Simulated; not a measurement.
# Ca(100) slab, 3 layers: phonon inputs changed

Aim: a phonon run on Ca(100) slab, 3 layers at the usual settings, then tests of other inputs against it.

Method: DFT PBE, scalar-relativistic, plane waves, PAW.

## 1. The structure

The cell holds 3 atoms: 3 Ca. Cell: a = 3.818 Å, b = 3.818 Å, c = 34.800 Å, α = 90.0°, β = 90.0°, γ = 90.0°. Vacuum lies along c.

Structure file:

```cif
data_structure
_symmetry_space_group_name_H-M 'P 1'
_symmetry_Int_Tables_number 1
_cell_length_a 3.8178
_cell_length_b 3.8178
_cell_length_c 34.8000
_cell_angle_alpha 90.000
_cell_angle_beta 90.000
_cell_angle_gamma 90.000
_cell_volume 507.22
loop_
_atom_site_label
_atom_site_type_symbol
_atom_site_fract_x
_atom_site_fract_y
_atom_site_fract_z
_atom_site_occupancy
Ca1 Ca 0.00000 0.00000 0.18694 1
Ca2 Ca 0.50000 0.50000 0.26580 1
Ca3 Ca 0.00000 0.00000 0.34467 1
```

## 2. Zone-centre response

The cell comes from relaxations at this level that are not shown. The zone centre comes first: it holds the modes that light can see, as far as symmetry allows. No field response is asked, since the mesh shows no gap.

Contents of input.yaml:

```yaml
crystal:
  lattice:
    - [2.6995633856, 2.6995633856, 0.0]
    - [-2.6995633856, 2.6995633856, 0.0]
    - [0.0, 0.0, 34.800026]
  atoms:
    - { symbol: Ca, position: [0.0, 0.0, 0.1869369891] }
    - { symbol: Ca, position: [0.5, 0.5, 0.2658043991] }
    - { symbol: Ca, position: [0.0, 0.0, 0.3446718091] }
  periodic: [true, true, false]
kpoints:
  mp_grid: { grid: [12, 12, 1] }
hamiltonian:
  xc: pbe
scf:
  occupations: { method: methfessel_paxton, width: 0.15 }
output:
  eigenvalues: true
phonons:
  method: dfpt
```

On the command line:

```bash
dft run input.yaml --threads 8 --pin off --max-ram 14336MiB --backend cpu --events-out ev --progress --plain --runs-dir out
```

Numbers of over 12 decimals in the logs are rounded to 6 here.

The program printed:

```text
Warning: crystal.symmetry: narrowed to the stabiliser of the run's FFT grids — unitary ops 16 → 8. A phonons.method: dfpt run fills in the rows of the dynamical matrix that it does not solve by its symmetry operations, which is exact only for operations that map its FFT grids onto themselves: filled in by any other, the frequencies could depend on the order in which like atoms are typed, or, by more than the grids' own error, on where the crystal sits among the grids' points. Excluded: 8 operations. The run can therefore solve more perturbations, solve them on more k-points, or both, and cost more. [rest of the remark cut]
Engine: dft, aarch64-unknown-linux-gnu
Pseudopotentials: kind: paw
Pseudopotential: Ca, paw, valence charge 10, recommended cutoff 420 eV (normal), Ca.paw
Functional definition: PBE
  parameter kappa = 0.804
  parameter beta = 0.066725
  exchange = pbe_x(kappa = kappa, mu = beta*pi^2/3)
  correlation = pbe_c(beta = beta)
Crystal: 3 atoms, lattice volume = 507.220 Å³
Basis set: ecut = 420 eV, 9909 PW (Γ), exchange–correlation on 54×54×480 points (8 copies of the dense FFT grid, shifted against one another)
Bands: 19, of which v1, the nominal top of the filled ones, is band 15 counted from 1 (14 counted from 0)
Symmetry: 16 space group operations
k-points: 43 of 144 (irreducible under 2 space group operations, time reversal used)
Non-local potential: Ca, projectors of the file, l = 0: 3, l = 1: 2, l = 2: 2
PAW form: soft (Blöchl's): semilocal exchange-correlation on the pseudo side does not see the compensation charge
PAW one-centre angular grid: Ca, 110 points (default); XC on 64 Gauss nodes
Initial density: superposition of atomic densities (neutral atoms: chi_scale 0, normalization atom), corrected by the library's trained network
Initial wavefunctions: pseudopotential atomic-orbital guess
Functional: x = pbe(κ = 0.804, μ = 0.219515), c = pbe(β = 0.066725)
SCF iter   1: F=—  HF=-5449.731511 eV  |F-HF|=—  |Δ(HF+E_count)|=         —  Δρ=1.30e-3  dr2=9.80e-2  ethr=1.77e-3  ⟨swp⟩=17.8  Hψ=18270  notcnv=0
automatic band count: the SCF goes on with 23 bands, as 19 were too few: they end inside the smearing window of the response
preconditioner: auto → LDOS  [metal: Δε(μ)=0.050 eV  Ē_g=2.539 eV  σ=0.150 eV  W_gap=0.27  n_scr=38 (ndim 8)  ℏωp=4.0 eV  f_vac=0.683  D(μ)=3.83/eV (n_scr^D=12)  β→1.0]
SCF iter   2: F=—  HF=-5449.722651 eV  |F-HF|=—  |Δ(HF+E_count)|=   8.86e-3  S|Δr|=    0.00e0  Δρ=6.13e-4  dr2=8.64e-3  ethr=3.27e-4  ⟨swp⟩=2.1  Hψ=1714  notcnv=0  defer=16
SCF iter   3: F=—  HF=-5449.722257 eV  |F-HF|=—  |Δ(HF+E_count)|=   3.94e-4  S|Δr|=    0.00e0  Δρ=3.32e-4  dr2=2.35e-3  ethr=2.88e-5  ⟨swp⟩=2.1  Hψ=1474  notcnv=0  defer=15
SCF iter   4: F=—  HF=-5449.721990 eV  |F-HF|=—  |Δ(HF+E_count)|=   2.67e-4  S|Δr|=    0.00e0  Δρ=7.55e-5  dr2=2.45e-4  ethr=7.83e-6  ⟨swp⟩=2.7  Hψ=1495  notcnv=0  defer=14
SCF iter   5: F=—  HF=-5449.721972 eV  |F-HF|=—  |Δ(HF+E_count)|=   1.73e-5  S|Δr|=    0.00e0  Δρ=1.94e-5  dr2=8.79e-6  ethr=8.15e-7  ⟨swp⟩=1.5  Hψ=992  notcnv=0  defer=14
SCF iter   6: F=—  HF=-5449.721974 eV  |F-HF|=—  |Δ(HF+E_count)|=   1.74e-6  S|Δr|=    0.00e0  Δρ=5.30e-6  dr2=2.37e-7  ethr=2.93e-8  ⟨swp⟩=2.7  Hψ=1261  notcnv=0  defer=14
SCF iter   7: F=—  HF=-5449.721783 eV  |F-HF|=—  |Δ(HF+E_count)|=   1.91e-4  S|Δr|=    0.00e0  Δρ=1.21e-6  dr2=1.70e-8  ethr=7.91e-10  ⟨swp⟩=3.1  Hψ=1826  notcnv=0  defer=10
SCF iter   8: F=—  HF=-5449.721783 eV  |F-HF|=—  |Δ(HF+E_count)|=   1.27e-8  S|Δr|=    0.00e0  Δρ=2.67e-7  dr2=2.00e-9  ethr=5.67e-11  ⟨swp⟩=2.9  Hψ=1443  notcnv=0  defer=10
SCF iter   9: F=—  HF=-5449.721783 eV  |F-HF|=—  |Δ(HF+E_count)|=   2.17e-9  S|Δr|=    0.00e0  Δρ=6.41e-8  dr2=1.50e-10  ethr=6.65e-12  ⟨swp⟩=2.1  Hψ=1119  notcnv=0  defer=10
SCF iter  10: F=-5449.721783 eV  HF=-5449.721783 eV  |F-HF|=1.36e-11  |Δ(HF+E_count)|=  3.71e-10  S|Δr|=    0.00e0  Δρ=1.06e-8  dr2=7.43e-13  ethr=1.00e-12  ⟨swp⟩=20.3  Hψ=7559  notcnv=0
SCF 1 converged in 10 iterations: F = -5449.721783 eV  dr2 = 7.43e-13
  greatest PAW one-centre occupation: 0.996 electrons in one spin orbital (limit 2), on the Ca atom at site 2 (counted from 0), in its partial waves of l = 0
DFPT response loops at Γ: preconditioner auto → none (partly filled bands, converged f_vac=0.684); β = 0.50; Broyden in place of MSR1
SCF converged after 10 iterations
Stability not checked: this state was not tested for a lower state beside it, because cold or Methfessel-Paxton smearing, or corrected tetrahedra, fill the levels in a way that the test cannot read (fill_not_monotonic; see scf.lower_state_search)
Free energy (F): -5449.721783 eV
Harris-Foulkes:  -5449.721783 eV  (|F-HF|=1.36e-11)
Internal energy: -5449.721337 eV  (E = F + TS)
E sigma→0 (E₀):  -5449.721671 eV
Entropy (-TS):   -0.000446 eV (-0.149 meV/atom)
Fermi energy:    -2.714091 eV
--- Per-component energies (eV) ---
  E_band       = -761.330361
  E_kinetic    = 825.756836
  E_local      = -36395.838935  (includes V_loc(G=0)·N_el)
  E_nonlocal   = 191.154631
  E_hartree    = 17659.033309
  E_xc         = -406.860473
  E_vxc        = -507.050666  (∫ρ·V_xc dr)
  E_paw        = -2574.711966  (= ΣΔE_a)
  E_vpaw       = -193.418879  (= ΣTr[D̂ρ^β])
  E_aug_tail   = -0.000018  (compensation charges beyond the density's cutoff)
  E_ewald      = 15251.745279
  E_smearing   = -0.000446  (= −TS)
  E_closure    = 0.000000  (closes the sum)
  Σ components = -5449.721783   (vs F -5449.721783, Δ=0.00e0)
--- Band table (eV; the first three rows and the last of 43) ---
  k-point 0: bands = [... 11 lower, -25.4603, -6.4871, -5.5066, -4.1226, -2.4258, -2.1788, -2.0886, -1.7158 (-1.7158°), ... 4 higher]
  k-point 1: bands = [... 11 lower, -25.4598, -6.4052, -5.4284, -4.0500, -2.3948, -2.1442, -2.0782, -1.7113 (-1.7113°), ... 4 higher]
  k-point 2: bands = [... 11 lower, -25.4585, -6.1637, -5.1993, -3.8394, -2.3126, -2.1514, -1.9839, -1.7290, ... 4 higher]
  k-point 42: bands = [... 11 lower, -25.4991, -2.9991, -2.9403, -2.6372, -2.1956, -2.1956, -1.9714, -1.9714, ... 4 higher]
  ° read free of the cell's end (the report's vacuum.weakly_bound_levels)
--- Phonons (Γ-DFPT): 6 representative perturbations + reference, on 43 of 144 k-points (Σ response iterations 32) ---
  ASR residual: 6.161e-5 → 0.000e0 eV/Å²; symmetrization residual: 8.438e-6 eV/Å²
  The last average, over the group as it would stand without the narrowing to the FFT grids, took up to 2.682e-7 eV/Å² of the zone centre's force constants
  ASR residual per site (eV/Å²): 2.04e-5 6.16e-5 2.05e-5
  Γ frequencies (cm⁻¹): 0.00 0.00 0.00 67.10 67.10 88.32 115.12 115.12 154.27
  non-analytic LO–TO correction: not included (Born effective charges unavailable; polar crystals: no LO–TO splitting at Γ)
```

Elapsed: 52 s, on 8 threads of Arm Neoverse V2, shared host; peak memory 2.1 GiB.

This step gave:

| Item | Value |
| --- | --- |
| gap on the k-mesh | 0 eV |
| sum-rule residual before enforcement | 6.16e-5 eV/Å² |
| point group | 4/mmm |
| area per atom | 4.858 Å² |
| highest optical mode at the zone centre (no LO-TO term) | 154.3 cm⁻¹ |
| lowest optical zone-centre mode | 67.1 cm⁻¹ |

Patterns of degenerate modes are one choice out of their space. Modes at Γ:

```tsv
mode	frequency (cm⁻¹)	symmetry
1	0.0	acoustic
2	0.0	acoustic
3	0.0	acoustic
4	67.1	Eg
5	67.1	Eg
6	88.3	A1g
7	115.1	Eu
8	115.1	Eu
9	154.3	A2u
```

Displacements in mode 5 (67.1 cm⁻¹), the largest set to 1:
```
Ca1  1.00 -0.02  0.00
Ca2  0.00  0.00  0.00
Ca3 -1.00  0.02  0.00
```

Displacements in mode 9 (154.3 cm⁻¹), the largest set to 1:
```
Ca1  0.00  0.00 -0.50
Ca2  0.00  0.00  1.00
Ca3  0.00  0.00 -0.50
```

Before it was imposed, the acoustic sum rule was missed by 6.2e-5 eV/Å². Small misses are needed for a sound result but don't prove that mesh and cutoff are converged. The lowest optical mode is real, 67.1 cm⁻¹.

## 3. The dispersion

Stability and thermal properties need the whole zone. Linear response on a 4×4×1 q mesh gives force constants as far as a supercell of that size would.

Changes to input.yaml since step 2:

```diff
@@ -20 +20,6 @@
   method: dfpt
+  qmesh: [4, 4, 1]
+  temperatures: { t_max: 1000, t_step: 50 }
+  qpath:
+    path: [[0.0, 0.0, 0.0], [0.0, 0.5, 0.0], [0.5, 0.5, 0.0], [0.0, 0.0, 0.0]]
+    npoints: 10
```

The program printed:

```text
[...]
Crystal: 3 atoms, lattice volume = 507.220 Å³
Basis set: ecut = 420 eV, 9909 PW (Γ), exchange–correlation on 54×54×480 points (8 copies of the dense FFT grid, shifted against one another)
Bands: 19, of which v1, the nominal top of the filled ones, is band 15 counted from 1 (14 counted from 0)
Symmetry: 16 space group operations
k-points: 28 of 144 (irreducible under 8 space group operations)
[...]
SCF iter   1: F=—  HF=-5449.731411 eV  |F-HF|=—  |Δ(HF+E_count)|=         —  Δρ=1.30e-3  dr2=9.79e-2  ethr=1.77e-3  ⟨swp⟩=18.4  Hψ=11819  notcnv=0
[...]
SCF iter  10: F=-5449.721783 eV  HF=-5449.721783 eV  |F-HF|=2.55e-11  |Δ(HF+E_count)|=  4.20e-10  S|Δr|=    0.00e0  Δρ=9.64e-9  dr2=6.37e-13  ethr=1.00e-12  ⟨swp⟩=20.6  Hψ=4840  notcnv=0
SCF 1 converged in 10 iterations: F = -5449.721783 eV  dr2 = 6.37e-13
[...]
phonons: the bands overlap, so this run is a metal and interpolates without the dipole-dipole term. If the crystal is really an insulator or semiconductor, its LO-TO splitting is missing
NSCF: frozen V_eff on 28 k-points
[...]
DFPT response loops at q = (0, 0, 0) (fractional): preconditioner auto → none (partly filled bands, converged f_vac=0.684); β = 0.50; Broyden in place of MSR1
[...]
SCF converged after 10 iterations
[...]
Free energy (F): -5449.721783 eV
[...]
Internal energy: -5449.721337 eV  (E = F + TS)
E sigma→0 (E₀):  -5449.721671 eV
Entropy (-TS):   -0.000446 eV (-0.149 meV/atom)
Fermi energy:    -2.714091 eV
[...]
--- Band table (eV; the first three rows and the last of 28) ---
  k-point 0: bands = [... 11 lower, -25.4603, -6.4871, -5.5066, -4.1226, -2.4258, -2.1788, -2.0886, -1.7158 (-1.7158°), ... 4 higher]
  k-point 1: bands = [... 11 lower, -25.4598, -6.4052, -5.4284, -4.0500, -2.3948, -2.1442, -2.0782, -1.7113 (-1.7113°), ... 4 higher]
  k-point 2: bands = [... 11 lower, -25.4585, -6.1637, -5.1993, -3.8394, -2.3126, -2.1514, -1.9839, -1.7290, ... 4 higher]
  k-point 27: bands = [... 11 lower, -25.4991, -2.9991, -2.9403, -2.6372, -2.1956, -2.1956, -1.9714, -1.9714, ... 4 higher]
  ° read free of the cell's end (the report's vacuum.weakly_bound_levels)
--- Phonons (Γ-DFPT): 6 representative perturbations + reference (Σ response iterations 34) ---
  ASR residual: 1.928e-5 → 0.000e0 eV/Å²; symmetrization residual: 2.188e-6 eV/Å²
[...]
ASR residual per site (eV/Å²): 4.67e-6 1.93e-5 5.08e-6
  Γ frequencies (cm⁻¹): 0.00 0.00 0.00 67.10 67.10 88.32 115.12 115.12 154.27
--- Phonons (arbitrary-q DFPT): 6 irreducible q on the 4×4×1 mesh ---
  q = [0.0000, 0.0000, 0.0000] (star 1, of the zone-centre solve; hermiticity 1.87e-6, symmetrization 2.57e-13, taken by the last average 2.99e-7): 0.00 0.00 0.00 67.10 67.10 88.32 115.12 115.12 154.27
  q = [0.0000, 0.2500, 0.0000] (star 4, 6 solved perturbations in 684 linear systems a pass and spin channel, the states on 144 of 144 k-point pairs; hermiticity 3.90e-6, symmetrization 9.82e-9, taken by the last average 6.35e-7): 8.15 51.68 52.24 69.79 99.47 105.01 106.27 137.71 150.98
[...]
q = [0.2500, 0.2500, 0.0000] (star 4, 9 solved perturbations on 78 of 144 k-point pairs; hermiticity 2.94e-6, symmetrization 8.99e-9, taken by the last average 4.23e-7): 64.78 67.83 101.01 101.19 101.79 119.62 129.54 143.21 144.64
[...]
sum rule: each row above includes the acoustic sum rule's correction from the zone centre's row sums; it moved no ω² by more than (0.36 cm⁻¹)²
  mesh force constants: q→R imaginary residual 1.67e-18; ASR residual 1.928e-5 → 0.000e0 eV/Å²; symmetrization residual 6.661e-16 eV/Å²
  interpolated dispersion: 31 rows × 9 modes
  density of states and harmonic sums: on the 16×16×1 q-mesh, interpolated from the force constants of a 4×4×1 supercell (no non-analytic term)
  largest difference from the sums on the solved wave vectors: F 2.84e-2 eV, S 4.22e-5 and C_V 1.38e-5 eV/K
  zero-point energy: 0.058583 eV/cell   skipped modes (ω ≤ 0): 4, of them read as no rigid motion or as one in doubt: 1 (1.562e-2 modes/cell left out, lowest -0.67 cm⁻¹)   left out of the sums: 3.04e-3 of the cell's modes: C_V's classical limit lies that fraction below 3 k_B per atom; for a crystal, a wire or a layer, F and S can be off by more, and a phonons.interpolated_qmesh denser along its periods is the remedy for the sampling
```

The job ended after 8.6 min (8 threads; peak memory 4.1 GiB; 66 min of CPU time).

This step gave:

```
sum-rule residual before enforcement                    : 1.93e-5 eV/Å²
lowest frequency on the path                            : -0.5814 cm⁻¹
highest frequency on the path or at a solved wavevector : 171 cm⁻¹
lowest mode on the q mesh (acoustic modes at Γ apart)   : 8.15 cm⁻¹
```

Frequencies (cm⁻¹) solved at each irreducible wavevector; negative means imaginary. Frequencies by wavevector, by row:

```tsv
q in reciprocal lattice units	star	mode 1	mode 2	mode 3	mode 4	mode 5	mode 6	mode 7	mode 8	mode 9
0 0 0	1	0	0	0	67.1	67.1	88.3	115.1	115.1	154.3
0 0.25 0	4	8.2	51.7	52.2	69.8	99.5	105	106.3	137.7	151
0 -0.5 0	2	26.3	31.5	74.9	75.6	99.5	108	137.5	153.6	157.2
0.25 0.25 0	4	64.8	67.8	101	101.2	101.8	119.6	129.5	143.2	144.6
0.25 -0.5 0	4	75.8	96	110.9	114.2	118.3	120	152.8	153.6	160.9
-0.5 -0.5 0	1	82	95.4	130	142.5	142.5	155.2	155.2	171	171
```

Symmetry leaves 6 wavevectors to solve. The lowest mode among them, the acoustic zeros apart, lies at q = (0, 0.25, 0) and is real, 8.2 cm⁻¹.

[end of part 1 of 2]

[Logs are printed without paths, hosts, clocks, repeated set-up lines and the standing remarks that a program may print on its own settings, such as how far it seeks lower states.]

[Hosts, paths, dates, database ids (printed as entryN), source tags and the programs' standing remarks are cut or masked in the printed files.]
